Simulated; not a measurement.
# Quasiparticle gap of GeH6CBr3N (CH3NH3GeBr3), part 2 of 3

Wanted: the gap of GeH6CBr3N (CH3NH3GeBr3) with a many-body correction, and the time that it takes.

HSE06, then G0W0 on it, plane waves, PAW. Known limits of the many-body steps: finite bands, screening cutoff and k mesh; no spin-orbit coupling in G0W0.

So far. Step 2 (HSE06 levels on the mesh and at listed points): Over mesh and listed points the gap is 1.661 eV, direct, at k = (0.500, 0.500, 0.500).

The structure was built from a prototype and need not be the compound's stable phase.

In doubt: masses and optical values from hybrid runs of this build are listed as unsure, which bears on the screening that GW takes from such a start.

## Step 3: The quasiparticle correction

G0W0 replaces the xc potential by a self-energy built once from the orbitals of the start. Levels are corrected in the window of bands that the input names, at points of the mesh.

This step: G0W0 on HSE06, plane waves, PAW; PAW set soft_1.

The input, input.yaml:

```yaml
crystal:
  lattice:
    - [5.5467969221, 0.3702694348, 0.0049253558]
    - [0.3702694348, 5.6450359083, -0.046829508]
    - [0.0049253558, -0.046829508, 5.5495500431]
  atoms:
    - { symbol: C, position: [0.9290273899, 0.9115766737, 1.002304231] }
    - { symbol: "N", position: [0.082932378, 0.1051282868, -0.0021496463] }
    - { symbol: H, position: [1.0472006063, 0.7401270702, 1.0007242073] }
    - { symbol: H, position: [0.192228908, 1.0925891574, 0.8439182886] }
    - { symbol: H, position: [0.81193204, -0.0760669468, 0.842588036] }
    - { symbol: H, position: [-0.0238869375, 0.2701527467, -0.0014611858] }
    - { symbol: H, position: [0.8177735738, -0.0694615116, 0.1667816348] }
    - { symbol: H, position: [0.1960831932, 1.0992905295, 0.1481715727] }
    - { symbol: Ge, position: [0.5122581063, 0.510998608, 0.479648026] }
    - { symbol: Br, position: [0.5190301639, 0.4745762345, 0.018859772] }
    - { symbol: Br, position: [0.4382141512, -0.0289307855, 0.4965308816] }
    - { symbol: Br, position: [-0.0332405306, 0.4691841807, 0.5037707734] }
kpoints:
  mp_grid: { grid: [4, 4, 4] }
hamiltonian:
  xc: hse06
  pseudopotentials: { kind: paw, paw: { folder: soft_1 } }
scf:
  occupations: { method: fixed }
gw:
  n_empty_bands: 270
  ecut_chi: 78
  qp_bands: [v4, c4]
  qp_kpoints: band_edges
  screening: { model: contour_deformation }
```

On the command line:

```bash
$ dft run input.yaml --threads 2 --pin off --max-ram 92160MiB --backend cuda --events-out ev --progress --plain --runs-dir out --devices 1 --max-vram 13GiB
```

Numbers of over 12 decimals in the logs are rounded to 6 here.

Output:

```text
GPUs: using 1 of 1 available (devices: 1).
[...]
GPU FFT provider: cuFFT
GPU libraries: cuBLAS 13.8.2, cuFFT 12.4.0, cuSOLVER 12.3.4
Crystal: 12 atoms, lattice volume = 172.993 Å³
Basis set: ecut = 420 eV, 3385 PW (Γ)
Bands: 37, of which v1, the nominal top of the filled ones, is band 25 counted from 1 (24 counted from 0)
Symmetry: 1 space group operations
[...]
k-points: 36 of 64 (time reversal used)
[...]
GPU buffer pool allocated for 64000 grid points (all kernels)
[...]
SCF iter   1: F=—  HF=-13382.812338 eV  |F-HF|=—  |Δ(HF+E_count)|=         —  Δρ=7.35e-2  dr2=9.45e0  ethr=1.00e-1  ⟨swp⟩=6.1  Hψ=4600  notcnv=0
[...]
SCF iter   6: F=-13379.813685 eV  HF=-13379.813693 eV  |F-HF|=7.90e-6  |Δ(HF+E_count)|=   1.52e-4  Δρ=2.41e-4  dr2=5.88e-5  ethr=2.07e-6  ⟨swp⟩=3.1  Hψ=3614  notcnv=0
SCF 1 stopped early in 6 iterations: F = -13379.813685 eV  dr2 = 5.88e-5
[...]
GPU FFT provider: cuFFT
GPU libraries: cuBLAS 13.8.2, cuFFT 12.4.0, cuSOLVER 12.3.4
[...]
GPU buffer pool allocated for 64000 grid points (all kernels)
[...]
Frozen-core exchange: fock
SCF iter   1: F=—  HF=-13386.443207 eV  |F-HF|=—  |Δ(HF+E_count)|=         —  Δρ=5.10e-3  dr2=3.65e-2  ethr=1.18e-6  ⟨swp⟩=8.9  Hψ=7639  notcnv=0
[...]
SCF iter   6: F=-13386.434518 eV  HF=-13386.434519 eV  |F-HF|=1.50e-6  |Δ(HF+E_count)|=   3.12e-6  Δρ=2.70e-5  dr2=3.27e-6  ethr=2.84e-8  ⟨swp⟩=3.2  Hψ=3872  notcnv=0
SCF 2 stopped early in 6 iterations: F = -13386.434518 eV  dr2 = 3.27e-6
hybrid outer 1: dexx = +1.363e-2 eV, tail = 6.75e-5 eV
GPU FFT provider: cuFFT
GPU libraries: cuBLAS 13.8.2, cuFFT 12.4.0, cuSOLVER 12.3.4
GPU buffer pool allocated for 64000 grid points (all kernels)
[...]
Frozen-core exchange: fock
SCF iter   1: F=—  HF=-13386.434744 eV  |F-HF|=—  |Δ(HF+E_count)|=         —  Δρ=3.27e-5  dr2=1.55e-6  ethr=6.75e-7  ⟨swp⟩=4.3  Hψ=3133  notcnv=0
[...]
SCF iter   4: F=-13386.434745 eV  HF=-13386.434745 eV  |F-HF|=6.48e-10  |Δ(HF+E_count)|=   2.24e-8  Δρ=2.10e-6  dr2=8.64e-9  ethr=2.17e-10  ⟨swp⟩=3.0  Hψ=3392  notcnv=0
SCF 3 converged in 4 iterations: F = -13386.434745 eV  dr2 = 8.64e-9
[...]
NSCF: frozen V_eff on 36 k-points
Exchange-term sweep: 0 of 36 (spin, k) points
Exchange-term sweep: 2 of 36 (spin, k) points
Exchange-term sweep: 4 of 36 (spin, k) points
Exchange-term sweep: 6 of 36 (spin, k) points
Exchange-term sweep: 8 of 36 (spin, k) points
Exchange-term sweep: 9 of 36 (spin, k) points
Exchange-term sweep: 11 of 36 (spin, k) points
Exchange-term sweep: 13 of 36 (spin, k) points
Exchange-term sweep: 15 of 36 (spin, k) points
Exchange-term sweep: 17 of 36 (spin, k) points
Exchange-term sweep: 18 of 36 (spin, k) points
Exchange-term sweep: 20 of 36 (spin, k) points
Exchange-term sweep: 22 of 36 (spin, k) points
Exchange-term sweep: 24 of 36 (spin, k) points
Exchange-term sweep: 26 of 36 (spin, k) points
Exchange-term sweep: 27 of 36 (spin, k) points
Exchange-term sweep: 29 of 36 (spin, k) points
Exchange-term sweep: 31 of 36 (spin, k) points
Exchange-term sweep: 33 of 36 (spin, k) points
Exchange-term sweep: 35 of 36 (spin, k) points
Exchange-term sweep: 36 of 36 (spin, k) points
G₀W₀ screening: q 1/36
[... further progress lines ...]
[...]
Free energy (F): -13386.434745 eV
Frozen-core exchange: fock
[...]
Internal energy: -13386.434745 eV  (E = F + TS)
E sigma→0 (E₀):  -13386.434745 eV
Fermi energy:    3.384789 eV
[...]
--- Band table (eV; the first three rows and the last of 36) ---
  k-point 0: bands = [... 21 lower, 0.4478, 0.5105, 0.6117, 0.8659, 7.5423, 8.1911, 8.6834, 8.9219, ... 4 higher]
  k-point 1: bands = [... 21 lower, 0.2801, 0.3877, 0.8180, 0.8953, 7.7210, 8.0501, 8.2063, 9.0147, ... 4 higher]
  k-point 2: bands = [... 21 lower, 0.2592, 0.5913, 0.7762, 1.5713, 5.9908, 8.0148, 9.1290, 9.2322, ... 4 higher]
  k-point 35: bands = [... 21 lower, 0.7585, 1.0254, 1.0540, 3.3848, 5.0462, 5.1918, 5.4710, 8.7937, ... 4 higher]
  guard bands above this table: 4 of the run's 37 bands. The solve was not asked for them (output.publish_guard_bands: true or output.eigenvalues: true publishes all)
--- G₀W₀: contour deformation, 6 samples at zero and on the imaginary axis and 3 off it, 64 q-points, 270 empty bands' worth ---
  eigenvalues of the whole cell's RPA ε∞ on this k-mesh (on a slab, of 1 + 4πα/V) = 4.4337, 4.9812, 5.3049; static W/v taken at q = 0 is 0.203813
  gw.qp_kpoints: band_edges: 13 of 36 stored k-points solved, in 1 pass; an edge of the gap read off the rows below is read off those points alone
    valence top: of the k-points left out ik 28 came nearest to being solved in a further pass, in band 25 (counted from 1, as in the quasiparticle table): it holds the edge there only if its correction is more favourable than any solved in that band by at least 0.801 eV; those differ by 0.198 eV
    conduction bottom: of the k-points left out ik 28 came nearest to being solved in a further pass, in band 26 (counted from 1, as in the quasiparticle table): it holds the edge there only if its correction is more favourable than any solved in that band by at least 0.473 eV; those differ by 0.123 eV
    ik  band        ε_KS         Σx   Σc(E_QP)       V_xc       Z   E_QP_lin       E_QP  E_QP is
     0    22      0.4478   -19.3504     2.6062   -16.3418  0.7713     0.0418     0.0455  root
     0    23      0.5105   -19.3062     2.5347   -16.4001  0.7705     0.1358     0.1390  root
     0    24      0.6117   -19.4363     2.5281   -16.5556  0.7704     0.2563     0.2591  root
     0    25      0.8659   -19.6529     2.4722   -16.8290  0.7754     0.5115     0.5141  root
     0    26      7.5423    -4.8713    -3.4434    -8.6038  0.8287     7.8329     7.8315  root
     0    27      8.1911    -7.5163    -3.9136   -11.8110  0.7824     8.5761     8.5722  root
     0    28      8.6834    -3.8989    -3.4431    -7.5708  0.8277     8.9131     8.9122  root
     0    29      8.9219    -5.9388    -3.8338   -10.0293  0.7889     9.1797     9.1787  root
     1    22      0.2801   -19.1996     2.6074   -16.1984  0.7688    -0.1173    -0.1137  root
     1    23      0.3877   -19.2762     2.5483   -16.3407  0.7722    -0.0029     0.0005  root
     1    24      0.8180   -19.5515     2.4736   -16.7206  0.7747     0.4580     0.4607  root
     1    25      0.8953   -19.0480     2.2426   -16.4937  0.7731     0.5815     0.5836  root
     1    26      7.7210    -8.8031    -3.7980   -13.0044  0.7738     8.1296     8.1244  root
     1    27      8.0501    -6.5906    -3.7044   -10.5995  0.7918     8.3570     8.3546  root
     1    28      8.2063    -6.4730    -3.7224   -10.5982  0.8063     8.6126     8.6091  root
     1    29      9.0147    -5.1862    -3.6371    -9.1158  0.8080     9.3088     9.3072  root
     2    22      0.2592   -19.4772     2.6512   -16.4339  0.7704    -0.1363    -0.1328  root
     2    23      0.5913   -19.4636     2.5880   -16.4718  0.7744     0.1839     0.1875  root
     2    24      0.7762   -19.4880     2.4934   -16.6263  0.7742     0.4050     0.4080  root
     2    25      1.5713   -18.4964     1.6136   -16.6737  0.7803     1.3613     1.3621  root
     2    26      5.9908    -8.8721    -3.4172   -12.6960  0.7920     6.4006     6.3975  root
     2    27      8.0148    -7.7177    -3.8535   -11.9313  0.7790     8.3784     8.3749  root
     2    28      9.1290    -6.4265    -3.7751   -10.5744  0.7958     9.5047     9.5018  root
     2    29      9.2322    -5.5467    -3.6601    -9.6351  0.8184     9.6639     9.6604  root
     9    22      0.2371   -19.1771     2.5837   -16.2019  0.7701    -0.1579    -0.1544  root
     9    23      0.3599   -19.0969     2.5735   -16.1239  0.7707    -0.0433    -0.0396  root
     9    24      0.8204   -19.7669     2.5339   -16.8607  0.7766     0.4451     0.4481  root
     9    25      2.4816   -18.1347     1.2241   -16.7215  0.7880     2.2919     2.2925  root
     9    26      5.6226    -8.7495    -3.3212   -12.4619  0.7963     6.0165     6.0138  root
     9    27      5.7786    -8.5354    -3.3556   -12.2574  0.7942     6.1474     6.1450  root
     9    28      9.0563    -7.7299    -3.9408   -12.1243  0.7835     9.5153     9.5098  root
     9    29      9.2139    -7.3872    -3.9271   -11.7791  0.7892     9.6846     9.6786  root
    14    22      0.3889   -19.3355     2.5790   -16.3750  0.7707     0.0040     0.0073  root
    14    23      0.4663   -19.3698     2.5797   -16.4034  0.7717     0.0762     0.0796  root
    14    24      0.9467   -19.6230     2.4279   -16.8520  0.7759     0.6010     0.6035  root
    14    25      1.1098   -18.6652     2.0077   -16.3740  0.7747     0.8246     0.8263  root
    14    26      7.2027    -8.8589    -3.7064   -12.9679  0.7807     7.6092     7.6052  root
    14    27      7.6720    -8.8507    -3.7629   -13.0142  0.7751     8.0773     8.0725  root
    14    28      8.0289    -5.5414    -3.5696    -9.4899  0.8237     8.4103     8.4078  root
    14    29      8.8436    -7.4555    -3.9284   -11.7526  0.7778     9.2154     9.2123  root
[...]
34    26      5.3267    -8.5411    -3.2753   -12.1850  0.7987     5.6975     5.6952  root
    34    27      5.6660    -8.2255    -3.2990   -11.8729  0.7974     6.0166     6.0145  root
    34    28      7.2339    -9.1536    -3.5993   -13.1524  0.7806     7.6375     7.6333  root
    34    29      8.9376    -5.3946    -3.6736    -9.5142  0.8216     9.3872     9.3836  root
    35    22      0.7585   -19.6646     2.5413   -16.7430  0.7756     0.3751     0.3782  root
    35    23      1.0254   -19.7952     2.5176   -16.9063  0.7763     0.6512     0.6541  root
    35    24      1.0540   -19.8242     2.4932   -16.9752  0.7767     0.6955     0.6982  root
    35    25      3.3848   -17.8972     0.8356   -16.9082  0.7937     3.2311     3.2314  root
    35    26      5.0462    -8.3779    -3.2273   -11.9671  0.8014     5.4102     5.4081  root
    35    27      5.1918    -8.2907    -3.2433   -11.8874  0.7999     5.5472     5.5451  root
    35    28      5.4710    -8.0381    -3.2791   -11.6589  0.8001     5.8146     5.8126  root
    35    29      8.7937    -4.9136    -3.6075    -8.9399  0.8252     9.2155     9.2125  root
```

Wall time 2.3 min (1 × NVIDIA H100 80GB HBM3 (shared by 6 runs) with 2 threads of AMD EPYC 7R13 (Zen 3), shared host); peak memory 2.7 GiB; 3.1 min of CPU time.

Numbers from this step:

| Quantity | Value |
| --- | --- |
| bands summed | 295 |
| RPA ε∞ on this mesh (eigenvalues) | 4.434, 4.981, 5.305 |
| plane waves in the screening matrix | 267 |
| q-points in the mesh | 64 |
| G0W0 gap over the corrected points | 2.177 eV |
| k of the valence top | -0.5, -0.5, -0.5 |
| k of the conduction bottom | -0.5, -0.5, -0.5 |
| starting gap on the mesh | 1.661 eV |
| Z at the valence top | 0.7937 |
| Z at the conduction bottom | 0.8014 |
| least direct G0W0 gap over the corrected points | 2.177 eV |

Over 13 of 36 irreducible mesh points the G0W0 gap is 2.177 eV, direct, at k = (-0.500, -0.500, -0.500). The HSE06 gap of this run on the mesh is 1.661 eV. The two states that bound the G0W0 gap lie that far apart at the start, so the correction of the gap is 2.177 − 1.661 = +0.516 eV.

Labels follow the order of the start: v1 is the top filled band, c1 the lowest empty one; levels that stay degenerate share a row, the window can cut a multiplet, doubted levels are not marked in this list, bands outside the window were not corrected, and the list may be a part of the corrected levels. Levels before and after the correction, in eV, zero at the valence-band top of each column:

```
       conduction bottom  valence top
HSE06               1.66         0.00
 G0W0               2.18         0.00
```

```
                     level  occupation  energy (eV)
HSE06  (-0.5 -0.5 -0.5) v4           2       -2.626
HSE06  (-0.5 -0.5 -0.5) v3           2       -2.359
HSE06  (-0.5 -0.5 -0.5) v2           2       -2.331
HSE06  (-0.5 -0.5 -0.5) v1           2        0.000
HSE06  (-0.5 -0.5 -0.5) c1           0        1.661
HSE06  (-0.5 -0.5 -0.5) c2           0        1.807
HSE06  (-0.5 -0.5 -0.5) c3           0        2.086
HSE06  (-0.5 -0.5 -0.5) c4           0        5.409
 G0W0  (-0.5 -0.5 -0.5) v4           2       -2.853
 G0W0  (-0.5 -0.5 -0.5) v3           2       -2.577
 G0W0  (-0.5 -0.5 -0.5) v2           2       -2.533
 G0W0  (-0.5 -0.5 -0.5) v1           2        0.000
 G0W0  (-0.5 -0.5 -0.5) c1           0        2.177
 G0W0  (-0.5 -0.5 -0.5) c2           0        2.314
 G0W0  (-0.5 -0.5 -0.5) c3           0        2.581
 G0W0  (-0.5 -0.5 -0.5) c4           0        5.981
```

The parts of the quasiparticle energy for the two states that bound the G0W0 gap, in eV on the run's own scale (QP = start + Σx + Σc − Vxc, with Σc at the quasiparticle energy):

```
             edge                         k  band  start       Σx      Σc      Vxc      Z     QP
      valence top  (-0.500, -0.500, -0.500)    25  3.385  −17.897   0.836  −16.908  0.794  3.231
conduction bottom  (-0.500, -0.500, -0.500)    26  5.046   −8.378  −3.227  −11.967  0.801  5.408
```

For a hybrid start, Vxc holds its share of exact exchange.

(Continued in part 3 of 3.)

[Paths, hosts, dates, memory and timing lines, banners, echoed tables and standing remarks are left out of the program output.]

[Logs are printed without paths, hosts, clocks, repeated set-up lines and the standing remarks that a program may print on its own settings, such as how far it seeks lower states.]

[Runs of the session that timed out or met a known fault of the program may be left out.]

[Cells called generated may have been cut or substituted from an entry of the Crystallography Open Database or the Materials Project.]

[Hosts, paths, dates, database ids (printed as entryN), source tags and the programs' standing remarks are cut or masked in the printed files.]

[Where an RPA ε∞ is given, it is that of the G0W0 mesh and is not shown converged in it. Names of k-points follow the symmetry that the program found, which can be lower than the space group named. Band edges on a path are those of the sampled points; other points can move an edge, and change direct to indirect where valleys lie close.]

[Hybrid gaps are those of their k-mesh and are not shown converged in it.]
